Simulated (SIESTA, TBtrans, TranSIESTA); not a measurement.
## Green-function transport: 4 layers of LiF(001) between Ag(100) leads (relaxed at zero bias, lead layers held)

A study of how the conductance of 4 layers of LiF(001) between Ag(100) leads (relaxed at zero bias, lead layers held) changes with the level of theory. The current runs along the third cell vector; the first and last atoms are layers of the leads.

Method: PBE, numerical atomic orbitals (DZP), PseudoDojo norm-conserving files converted to PSML; other levels are named step by step, in the first sound run; inputs show where later runs differ, in SIESTA 5.4.2, TranSIESTA 5.4.2 and TBtrans 5.4.2.

Report form: the programs' logs are mostly left out.

**1. Starting point**

The cell holds 20 atoms: 12 Ag, 4 F and 4 Li. Its edges and angles: a = 2.934 Å, b = 2.934 Å, c = 34.375 Å, α = 90.0°, β = 90.0°, γ = 90.0°. Regions: left electrode layer, 4 atoms (4 Ag); scattering region, 12 atoms (4 Ag, 4 F and 4 Li); right electrode layer, 4 atoms (4 Ag). The structure's axis is c.

**2. Relaxing the channel**

Contact distances set the coupling to the leads, so they are relaxed before any transport step; the lead layers are held so that they stay copies of the electrode cell.

The input, RELAX.fdf:

```
SystemLabel RELAX
NumberOfAtoms 20
NumberOfSpecies 3
%block ChemicalSpeciesLabel
  1 47 Ag
  2 9 F
  3 3 Li
%endblock ChemicalSpeciesLabel
LatticeConstant 1.0 Ang
%block LatticeVectors
  2.934493 0.000000 0.000000
  0.000000 2.934493 0.000000
  0.000000 0.000000 34.375000
%endblock LatticeVectors
AtomicCoordinatesFormat Ang
%block AtomicCoordinatesAndAtomicSpecies
  0.000000 0.000000 1.037500 1
  1.467247 1.467247 3.112500 1
  0.000000 0.000000 5.187500 1
  1.467247 1.467247 7.262500 1
  0.000000 0.000000 9.337500 1
  1.467247 1.467247 11.412500 1
  1.467247 1.467247 14.112500 2
  0.000000 0.000000 14.112500 3
  0.000000 0.000000 16.162500 2
  1.467247 1.467247 16.162500 3
  1.467247 1.467247 18.212500 2
  0.000000 0.000000 18.212500 3
  0.000000 0.000000 20.262500 2
  1.467247 1.467247 20.262500 3
  0.000000 0.000000 22.962500 1
  1.467247 1.467247 25.037500 1
  0.000000 0.000000 27.112500 1
  1.467247 1.467247 29.187500 1
  0.000000 0.000000 31.262500 1
  1.467247 1.467247 33.337500 1
%endblock AtomicCoordinatesAndAtomicSpecies
XC.Functional GGA
XC.Authors PBE
PAO.BasisSize DZP
PAO.EnergyShift 0.01 Ry
PAO.SplitNorm 0.15
Mesh.Cutoff 250 Ry
ElectronicTemperature 800 K
Spin non-polarized
MaxSCFIterations 70
SCF.MustConverge true
SCF.DM.Tolerance 0.001
SCF.H.Tolerance 0.01 eV
SCF.Mixer.Method Pulay
SCF.Mixer.Weight 0.05
SCF.Mixer.History 10
WriteMullikenPop 1
PAO.Polarization.NonPerturbative true
%block kgrid.MonkhorstPack
  6 0 0 0.0
  0 6 0 0.0
  0 0 2 0.0
%endblock kgrid.MonkhorstPack
Diag.ParallelOverK true
MD.TypeOfRun Broyden
MD.Steps 16
MD.MaxForceTol 0.08 eV/Ang
MD.MaxDispl 0.15 Ang
Geometry.Must.Converge false
WriteForces true
WriteMDXmol true
%block Geometry.Constraints
  atom [1 -- 4]
  atom [17 -- 20]
%endblock Geometry.Constraints
```

Command:

```sh
> OMP_NUM_THREADS=1 mpirun -n 4 siesta RELAX.fdf > relax.out
```

Wall time 3.7 min (4 MPI ranks of Arm Neoverse V1, shared host); peak memory 0.99 GiB.

Step by step:

| step | energy less that of the first step (eV) |
| --- | --- |
| 1 | 0.0000 |
| 2 | -0.0021 |
| 3 | -0.0114 |
| 4 | -0.0120 |
| 5 | -0.0157 |
| 6 | -0.0160 |

The atoms that moved most (Å):

| atom | dx | dy | dz | length |
| --- | --- | --- | --- | --- |
| Li8 | 0.000 | 0.000 | 0.086 | 0.086 |
| Li14 | 0.000 | 0.000 | -0.086 | 0.086 |
| F13 | 0.000 | 0.000 | -0.067 | 0.067 |
| F7 | 0.000 | 0.000 | 0.067 | 0.067 |
| Ag15 | 0.000 | 0.000 | 0.031 | 0.031 |
| Ag6 | 0.000 | 0.000 | -0.031 | 0.031 |
| F9 | 0.000 | 0.000 | 0.025 | 0.025 |
| F11 | 0.000 | 0.000 | -0.025 | 0.025 |

The relaxed structure:

```xyz
20
Lattice="2.9345 0.0000 0.0000 0.0000 2.9345 0.0000 0.0000 0.0000 34.3750" Properties=species:S:1:pos:R:3 pbc="T T T"
Ag    0.0000    0.0000    1.0375
Ag    1.4672    1.4672    3.1125
Ag    0.0000    0.0000    5.1875
Ag    1.4672    1.4672    7.2625
Ag    0.0000    0.0000    9.3470
Ag    1.4672    1.4672   11.3812
F     1.4672    1.4672   14.1793
Li    0.0000    0.0000   14.1985
F     0.0000    0.0000   16.1876
Li    1.4672    1.4672   16.1778
F     1.4672    1.4672   18.1874
Li    0.0000    0.0000   18.1973
F     0.0000    0.0000   20.1956
Li    1.4672    1.4672   20.1766
Ag    0.0000    0.0000   22.9940
Ag    1.4672    1.4672   25.0281
Ag    0.0000    0.0000   27.1125
Ag    1.4672    1.4672   29.1875
Ag    0.0000    0.0000   31.2625
Ag    1.4672    1.4672   33.3375
```

This step gave:

```
free energy                            : -54084.1861 eV
Fermi energy                           : -3.551 eV
orbitals                               : 304
largest force component on a free atom : 0.02319 eV/Å
geometry steps                         : 7
```

The path lists 6 of the run's 7 geometries; the energy of the last one is missing from the table. From the first geometry to the last the energy changes by -0.0194 eV.

**3. Bulk run of the lead**

This step: PBE, numerical atomic orbitals (DZP), PseudoDojo norm-conserving files converted to PSML; periodic bulk run (SIESTA 5.4.2).

System of this step: principal layer of the lead. It takes space group Fm-3m (No. 225, cubic). Conventional cell: a = 4.150 Å, b = 4.150 Å, c = 4.150 Å, α = 90.00°, β = 90.00°, γ = 90.00°. Nearest to Ag lie 12 Ag at 2.93 Å.

First the electrode alone: a periodic run of one principal layer, saved for the self-energies. Its Fermi level is the reference for all that follows.

The input, ELEC.fdf:

```
SystemLabel ELEC
NumberOfAtoms 4
NumberOfSpecies 3
%block ChemicalSpeciesLabel
  1 47 Ag
  2 9 F
  3 3 Li
%endblock ChemicalSpeciesLabel
LatticeConstant 1.0 Ang
%block LatticeVectors
  2.934493 0.000000 0.000000
  0.000000 2.934493 0.000000
  0.000000 0.000000 8.300000
%endblock LatticeVectors
AtomicCoordinatesFormat Ang
%block AtomicCoordinatesAndAtomicSpecies
  0.000000 0.000000 1.037500 1
  1.467247 1.467247 3.112500 1
  0.000000 0.000000 5.187500 1
  1.467247 1.467247 7.262500 1
%endblock AtomicCoordinatesAndAtomicSpecies
XC.Functional GGA
XC.Authors PBE
PAO.BasisSize DZP
PAO.EnergyShift 0.01 Ry
PAO.SplitNorm 0.15
Mesh.Cutoff 300 Ry
ElectronicTemperature 300 K
Spin non-polarized
MaxSCFIterations 200
SCF.MustConverge true
SCF.DM.Tolerance 0.0001
SCF.H.Tolerance 0.001 eV
SCF.Mixer.Method Pulay
SCF.Mixer.Weight 0.05
SCF.Mixer.History 10
WriteMullikenPop 1
PAO.Polarization.NonPerturbative true
%block kgrid.MonkhorstPack
  10 0 0 0.0
  0 10 0 0.0
  0 0 12 0.0
%endblock kgrid.MonkhorstPack
Diag.ParallelOverK true
TS.HS.Save true
TS.DE.Save true
```

Command:

```sh
> OMP_NUM_THREADS=1 mpirun -n 4 siesta ELEC.fdf > dzp.lead.out
```

Run time: 17 s. Hardware: 4 MPI ranks; peak memory 0.7 GiB.

Numbers from this step:

| Item | Value |
| --- | --- |
| free energy | -16868.5318 eV |
| Fermi energy | -2.115 eV |
| orbitals | 76 |
| largest coupling past the next principal layer | 0 eV |

SIESTA lists orbital radii in bohr. The longest on the lead's atoms, 6.90 bohr, is 3.65 Å, so two such orbitals overlap up to 7.30 Å; the nearest atoms of layers two apart are 10.58 Å apart. The projectors of the pseudopotentials let the Hamiltonian reach a little farther than the overlap.

A principal layer may touch only the next one. The stored Hamiltonian has no element past the next layer.

**4. The junction at zero bias**

This step: PBE, numerical atomic orbitals (DZP), PseudoDojo norm-conserving files converted to PSML; open system by non-equilibrium Green functions (TranSIESTA 5.4.2).

System of this step: 4 layers of LiF(001) between Ag(100) leads as built, then relaxed. The cell holds 20 atoms: 12 Ag, 4 F and 4 Li. Its edges and angles: a = 2.934 Å, b = 2.934 Å, c = 34.375 Å, α = 90.0°, β = 90.0°, γ = 90.0°. Regions: left electrode layer, 4 atoms (4 Ag); scattering region, 12 atoms (4 Ag, 4 F and 4 Li); right electrode layer, 4 atoms (4 Ag). The structure's axis is c.

Now the junction itself. A periodic cycle gives a start, then the density is found from Green functions with open boundaries, summed on a complex contour that starts below the deepest valence shell.

The input, DEV.fdf:

```
SystemLabel DEV
NumberOfAtoms 20
NumberOfSpecies 3
%block ChemicalSpeciesLabel
  1 47 Ag
  2 9 F
  3 3 Li
%endblock ChemicalSpeciesLabel
LatticeConstant 1.0 Ang
%block LatticeVectors
  2.934493 0.000000 0.000000
  0.000000 2.934493 0.000000
  0.000000 0.000000 34.375000
%endblock LatticeVectors
AtomicCoordinatesFormat Ang
%block AtomicCoordinatesAndAtomicSpecies
  0.000000 0.000000 1.037500 1
  1.467247 1.467247 3.112500 1
  0.000000 0.000000 5.187500 1
  1.467247 1.467247 7.262500 1
  0.000000 0.000000 9.346991 1
  1.467246 1.467246 11.381166 1
  1.467246 1.467246 14.179296 2
  0.000000 0.000000 14.198478 3
  -0.000000 -0.000000 16.187589 2
  1.467247 1.467247 16.177775 3
  1.467246 1.467246 18.187433 2
  0.000000 0.000000 18.197260 3
  0.000000 0.000000 20.195615 2
  1.467247 1.467247 20.176568 3
  -0.000000 0.000000 22.993995 1
  1.467246 1.467246 25.028060 1
  0.000000 0.000000 27.112500 1
  1.467247 1.467247 29.187500 1
  0.000000 0.000000 31.262500 1
  1.467247 1.467247 33.337500 1
%endblock AtomicCoordinatesAndAtomicSpecies
XC.Functional GGA
XC.Authors PBE
PAO.BasisSize DZP
PAO.EnergyShift 0.01 Ry
PAO.SplitNorm 0.15
Mesh.Cutoff 300 Ry
ElectronicTemperature 300 K
Spin non-polarized
MaxSCFIterations 200
SCF.MustConverge true
SCF.DM.Tolerance 0.002
SCF.H.Tolerance 0.03 eV
TS.SCF.DM.Tolerance 0.0001
TS.SCF.H.Tolerance 2.205e-04 Ry
SCF.Mixer.Method Pulay
SCF.Mixer.Weight 0.05
SCF.Mixer.History 10
WriteMullikenPop 1
PAO.Polarization.NonPerturbative true
%block kgrid.MonkhorstPack
  10 0 0 0.0
  0 10 0 0.0
  0 0 2 0.0
%endblock kgrid.MonkhorstPack
%block TS.Elecs
  Left
  Right
%endblock TS.Elecs
%block TS.Elec.Left
  HS ELEC.TSHS
  DM-init bulk
  chemical-potential Left
  semi-inf-direction -A3
  electrode-position 1
  bulk true
  Eta 0.0001 eV
  Out-of-core true
  tbt.Out-of-core false
%endblock TS.Elec.Left
%block TS.Elec.Right
  HS ELEC.TSHS
  DM-init bulk
  chemical-potential Right
  semi-inf-direction +A3
  electrode-position end -1
  bulk true
  Eta 0.0001 eV
  Out-of-core true
  tbt.Out-of-core false
%endblock TS.Elec.Right
%block TS.ChemPots
  Left
  Right
%endblock TS.ChemPots
%block TS.ChemPot.Left
  mu V/2
  contour.eq
    begin
      C-Left
      T-Left
    end
%endblock TS.ChemPot.Left
%block TS.Contour.C-Left
  part circle
  from -110.0 eV + V/2 to -10 kT + V/2
  points 40
  method g-legendre
%endblock TS.Contour.C-Left
%block TS.Contour.T-Left
  part tail
  from prev to inf
  points 10
  method g-fermi
%endblock TS.Contour.T-Left
%block TS.ChemPot.Right
  mu -V/2
  contour.eq
    begin
      C-Right
      T-Right
    end
%endblock TS.ChemPot.Right
%block TS.Contour.C-Right
  part circle
  from -110.0 eV - V/2 to -10 kT - V/2
  points 40
  method g-legendre
%endblock TS.Contour.C-Right
%block TS.Contour.T-Right
  part tail
  from prev to inf
  points 10
  method g-fermi
%endblock TS.Contour.T-Right
TS.Elecs.Neglect.Principal true
TS.Contours.Eq.Pole 2.5 eV
%block TS.Contours.nEq
  neq
%endblock TS.Contours.nEq
%block TS.Contour.nEq.neq
  part line
  from -|V|/2 - 5 kT to |V|/2 + 5 kT
  delta 0.02 eV
  method mid-rule
%endblock TS.Contour.nEq.neq
Diag.ParallelOverK true
SaveElectrostaticPotential true
DM.UseSaveDM true
SolutionMethod transiesta
TS.Voltage 0 eV
TS.SCF.dQ.Converge false
TS.Contours.nEq.Eta 0.005 eV
```

Command:

```sh
> OMP_NUM_THREADS=1 mpirun -n 4 siesta DEV.fdf > dzp.scf0.out
```

Elapsed: 4.2 min, on 4 MPI ranks; peak memory 1 GiB.

This step gave:

| Property | Result |
| --- | --- |
| orbitals | 304 |
| excess charge of the open region | -0.0051 e |

The open region is not held to a fixed charge; it ends 0.0051 electron under neutrality, which is small.

**5. T(E) at 0 V**

This step: PBE, numerical atomic orbitals (DZP), PseudoDojo norm-conserving files converted to PSML; open system by non-equilibrium Green functions (TBtrans 5.4.2).

With the Hamiltonian fixed, the transmission follows on an energy grid along the real axis; no further self-consistency is needed.

The input, TBT.fdf:

```
TS.Voltage 0 eV
%block TBT.k
  18 0 0 0.0
  0 18 0 0.0
  0 0 1 0.0
%endblock TBT.k
%block TBT.Contour.line
  from -0.62 eV to 0.62 eV
  delta 0.04 eV
  method mid-rule
%endblock TBT.Contour.line
TBT.T.Bulk true
TBT.DOS.Gf true
TBT.T.Eig 0
TBT.Elecs.Eta 0.0001 eV
%include DEV.fdf
```

Command:

```sh
> OMP_NUM_THREADS=1 mpirun -n 4 tbtrans TBT.fdf > dzp.tbt0.out
```

Run time: 70 s. Hardware: 4 MPI ranks; peak memory 0.18 GiB.

This step gave:

- transmission at the Fermi level: 5.13e-6
- open channels of the lead: 0.9041
- conductance: 5.14e-6 G₀
- conductance per area: 4.62e9 S/m²
- thermopower: -2.833 μV/K

One spin. Transmission against energy, zero at the Fermi level:

energy (eV), transmission and a bar from the least value:
```
   -0.600    0.00000 
   -0.560    0.00000 #
   -0.520    0.00000 #
   -0.480    0.00000 #
   -0.440    0.00000 ##
   -0.400    0.00000 ##
   -0.360    0.00000 ##
   -0.320    0.00000 ###
   -0.280    0.00000 ###
   -0.240    0.00000 ###
   -0.200    0.00000 ####
   -0.160    0.00000 #####
   -0.120    0.00000 #####
   -0.080    0.00000 ######
   -0.040    0.00001 #######
    0.000    0.00001 #######
    0.040    0.00001 ########
    0.080    0.00001 #########
    0.120    0.00001 ##########
    0.160    0.00001 ###########
    0.200    0.00001 ############
    0.240    0.00001 #############
    0.280    0.00001 ###############
    0.320    0.00001 ################
    0.360    0.00001 #################
    0.400    0.00001 ###################
    0.440    0.00001 ####################
    0.480    0.00001 ######################
    0.520    0.00001 #######################
    0.560    0.00001 #########################
    0.600    0.00001 ##############################
```

At the mean Fermi level; k in fractions of b1, b2. Transmission by k, the first 40 of 164 rows:

| k1 | k2 | weight | t |
| --- | --- | --- | --- |
| -0.4444 | 0 | 0.006173 | 2.69e-6 |
| -0.3889 | 0 | 0.006173 | 1.16e-6 |
| -0.3333 | 0 | 0.006173 | 1.32e-5 |
| -0.2778 | 0 | 0.006173 | 3.08e-5 |
| -0.2222 | 0 | 0.006173 | 3.71e-5 |
| -0.1667 | 0 | 0.006173 | 1.87e-5 |
| -0.1111 | 0 | 0.006173 | 9.13e-7 |
| -0.05556 | 0 | 0.006173 | 5.62e-6 |
| 0 | 0 | 0.003086 | 1.42e-5 |
| 0.5 | 0 | 0.003086 | 5.67e-13 |
| -0.4444 | 0.05556 | 0.006173 | 1.65e-6 |
| -0.3889 | 0.05556 | 0.006173 | 1.05e-6 |
| -0.3333 | 0.05556 | 0.006173 | 9.96e-6 |
| -0.2778 | 0.05556 | 0.006173 | 2.32e-5 |
| -0.2222 | 0.05556 | 0.006173 | 3.12e-5 |
| -0.1667 | 0.05556 | 0.006173 | 1.99e-5 |
| -0.1111 | 0.05556 | 0.006173 | 2.91e-6 |
| -0.05556 | 0.05556 | 0.006173 | 1.35e-6 |
| 0 | 0.05556 | 0.006173 | 5.62e-6 |
| 0.05556 | 0.05556 | 0.006173 | 1.35e-6 |
| 0.1111 | 0.05556 | 0.006173 | 2.91e-6 |
| 0.1667 | 0.05556 | 0.006173 | 1.99e-5 |
| 0.2222 | 0.05556 | 0.006173 | 3.12e-5 |
| 0.2778 | 0.05556 | 0.006173 | 2.32e-5 |
| 0.3333 | 0.05556 | 0.006173 | 9.96e-6 |
| 0.3889 | 0.05556 | 0.006173 | 1.05e-6 |
| 0.4444 | 0.05556 | 0.006173 | 1.65e-6 |
| 0.5 | 0.05556 | 0.006173 | 3.84e-13 |
| -0.4444 | 0.1111 | 0.006173 | 3.66e-7 |
| -0.3889 | 0.1111 | 0.006173 | 4.71e-7 |
| -0.3333 | 0.1111 | 0.006173 | 3.10e-6 |
| -0.2778 | 0.1111 | 0.006173 | 7.58e-6 |
| -0.2222 | 0.1111 | 0.006173 | 1.52e-5 |
| -0.1667 | 0.1111 | 0.006173 | 1.86e-5 |
| -0.1111 | 0.1111 | 0.006173 | 1.09e-5 |
| -0.05556 | 0.1111 | 0.006173 | 2.91e-6 |
| 0 | 0.1111 | 0.006173 | 9.13e-7 |
| 0.05556 | 0.1111 | 0.006173 | 2.91e-6 |
| 0.1111 | 0.1111 | 0.006173 | 1.09e-5 |
| 0.1667 | 0.1111 | 0.006173 | 1.86e-5 |

Mulliken DOS an atom, one spin over height of the atomic layer and energy from the Fermi level.

log10 of the mean of each cell in states/eV. Values, 12 rows by 8 columns:
```
-1.0 -0.9 -1.9 -3.7 -3.7 -1.9 -0.9 -1.0
-1.0 -0.8 -1.8 -3.8 -3.8 -1.8 -0.8 -1.0
-1.1 -0.9 -1.9 -3.9 -3.9 -1.9 -0.9 -1.1
-1.0 -0.9 -1.9 -3.9 -3.9 -1.9 -0.9 -1.0
-1.0 -0.9 -1.9 -4.0 -4.0 -1.9 -0.9 -1.0
-1.0 -0.9 -1.9 -4.0 -4.0 -1.9 -0.9 -1.0
-1.0 -0.9 -2.0 -4.0 -4.0 -2.0 -0.9 -1.0
-1.0 -0.9 -2.0 -4.0 -4.0 -2.0 -0.9 -1.0
-1.0 -0.9 -2.0 -4.1 -4.1 -2.0 -0.9 -1.0
-0.9 -0.9 -2.0 -4.1 -4.1 -2.0 -0.9 -0.9
-0.9 -0.8 -2.0 -4.0 -4.0 -2.0 -0.8 -0.9
-1.0 -0.9 -2.0 -4.0 -4.0 -2.0 -0.9 -1.0
```
Columns: height of the atomic layer (Å) from 9.35 to 25.0 (not evenly spaced); rows upwards: energy from the Fermi level (eV) from -0.6 to 0.6.

One spin. Table of open channels of the lead by energy, zero at the Fermi level:

energy (eV), open channels of the lead and a bar from the least value:
```
   -0.600      0.818 
   -0.560      0.842 #####
   -0.480      0.867 ##########
   -0.440      0.867 ##########
   -0.360      0.892 ###############
   -0.320      0.892 ###############
   -0.240      0.904 #################
   -0.200      0.929 ######################
   -0.160      0.929 ######################
   -0.080      0.904 ##################
   -0.040      0.904 ##################
    0.000      0.904 ##################
    0.040      0.904 ##################
    0.080      0.929 ######################
    0.160      0.929 #######################
    0.200      0.929 #######################
    0.240      0.929 #######################
    0.320      0.953 ############################
    0.360      0.953 ############################
    0.440      0.953 ############################
    0.480      0.953 ############################
    0.560      0.966 ##############################
    0.600      0.966 ##############################
```

One spin; device region. Density of states, device against energy, zero at the Fermi level; read off at these points:

| energy (eV) | density of states, device (states/eV) |
| --- | --- |
| -0.600 | 0.435 |
| -0.560 | 0.522 |
| -0.520 | 0.630 |
| -0.480 | 0.585 |
| -0.440 | 0.553 |
| -0.400 | 0.569 |
| -0.360 | 0.567 |
| -0.320 | 0.545 |
| -0.280 | 0.524 |
| -0.240 | 0.514 |
| -0.200 | 0.519 |
| -0.160 | 0.525 |
| -0.120 | 0.515 |
| -0.080 | 0.497 |
| -0.040 | 0.493 |
| 0.000 | 0.487 |
| 0.040 | 0.482 |
| 0.080 | 0.491 |
| 0.120 | 0.495 |
| 0.160 | 0.494 |
| 0.200 | 0.491 |
| 0.240 | 0.488 |
| 0.280 | 0.492 |
| 0.320 | 0.491 |
| 0.360 | 0.487 |
| 0.400 | 0.471 |
| 0.440 | 0.484 |
| 0.480 | 0.731 |
| 0.520 | 0.490 |
| 0.560 | 0.503 |
| 0.600 | 0.522 |

The conductance is 5.1e-6 G0. The thermopower is negative, since T(E) rises through the Fermi level. By hand: With G0 = 2e²/h = 77.48 µS, G = 5.1e-6 × 77.48 µS = 4.0e-4 µS, a resistance of 2.51 GΩ a cell. Mott's formula S = −(π²k²T/3e) d ln T/dE has the factor 7.33 µV/K × eV at 300 K; T(−0.05 eV) = 5.04e-6 and T(+0.05 eV) = 5.24e-6 give a slope of 0.388 per eV and S ≈ -2.84 µV/K, against -2.83 from the full integral. Per area that is a resistance of 216 Ω µm². The largest transmission lies at k = (-0.22, 0.00), 3.7e-5.

**6. The junction at zero bias, case periodic cell**

This step: PBE, numerical atomic orbitals (DZP), PseudoDojo norm-conserving files converted to PSML; periodic run of the junction (SIESTA 5.4.2).

Changed here: periodic cell. A periodic run needs no contour and no self-energies in its cycle; at zero bias it agrees with the open one where the leads screen well.

DEV.fdf: that of step 4 with these lines changed.

```diff
@@ -47,6 +47,4 @@
 SCF.MustConverge true
-SCF.DM.Tolerance 0.002
-SCF.H.Tolerance 0.03 eV
-TS.SCF.DM.Tolerance 0.0001
-TS.SCF.H.Tolerance 2.205e-04 Ry
+SCF.DM.Tolerance 0.0001
+SCF.H.Tolerance 0.001 eV
 SCF.Mixer.Method Pulay
@@ -145,5 +143,3 @@
 DM.UseSaveDM true
-SolutionMethod transiesta
-TS.Voltage 0 eV
-TS.SCF.dQ.Converge false
-TS.Contours.nEq.Eta 0.005 eV
+SolutionMethod diagon
+TS.HS.Save true
```

Command:

```sh
> OMP_NUM_THREADS=1 mpirun -n 4 siesta DEV.fdf > periodic.scf0.out
```

The job ended after 2 min (4 MPI ranks; peak memory 1 GiB).

Counted from each run's Fermi level, the end layer's on-site energies lie 0.018 eV from those of the bulk electrode, a small step on average.

**7. Transmission at zero bias, case periodic cell**

This step: PBE, numerical atomic orbitals (DZP), PseudoDojo norm-conserving files converted to PSML; Hamiltonian of the periodic cell between leads' self-energies (TBtrans 5.4.2).

TBT.fdf: that of step 5 with these lines changed.

```diff
@@ -1,2 +1,3 @@
 TS.Voltage 0 eV
+TBT.HS DEV.TSHS
 %block TBT.k
```

Command:

```sh
> OMP_NUM_THREADS=1 mpirun -n 4 tbtrans TBT.fdf > periodic.tbt0.out
```

It took 68 s on 4 MPI ranks; peak memory 0.19 GiB.

One spin. The transmission by energy, zero at the Fermi level:

| energy (eV) | transmission |
| --- | --- |
| -0.600 | 3.3e-6 |
| -0.560 | 3.4e-6 |
| -0.480 | 3.5e-6 |
| -0.440 | 3.6e-6 |
| -0.360 | 3.7e-6 |
| -0.320 | 3.8e-6 |
| -0.240 | 4.0e-6 |
| -0.200 | 4.1e-6 |
| -0.160 | 4.1e-6 |
| -0.080 | 4.3e-6 |
| -0.040 | 4.5e-6 |
| 0.000 | 4.6e-6 |
| 0.040 | 4.7e-6 |
| 0.080 | 4.9e-6 |
| 0.160 | 5.2e-6 |
| 0.200 | 5.4e-6 |
| 0.240 | 5.6e-6 |
| 0.320 | 6.0e-6 |
| 0.360 | 6.2e-6 |
| 0.440 | 6.6e-6 |
| 0.480 | 6.9e-6 |
| 0.560 | 7.4e-6 |
| 0.600 | 7.7e-6 |

The conductance is 4.6e-6 G0, 10 % under that of the case PBE, DZP. The thermopower is negative, since T(E) rises through the Fermi level. By hand: Mott's formula S = −(π²k²T/3e) d ln T/dE has the factor 7.33 µV/K × eV at 300 K; T(−0.05 eV) = 4.44e-6 and T(+0.05 eV) = 4.78e-6 give a slope of 0.737 per eV and S ≈ -5.40 µV/K, against -5.37 from the full integral. Per area that is a resistance of 241 Ω µm².

(Continued in part 2 of 2.)

[Logs are printed without paths, hosts, clocks, repeated set-up lines and the standing remarks that a program may print on its own settings, such as how far it seeks lower states.]

[Hosts, paths, dates, database ids (printed as entryN), source tags and the programs' standing remarks are cut or masked in the printed files.]
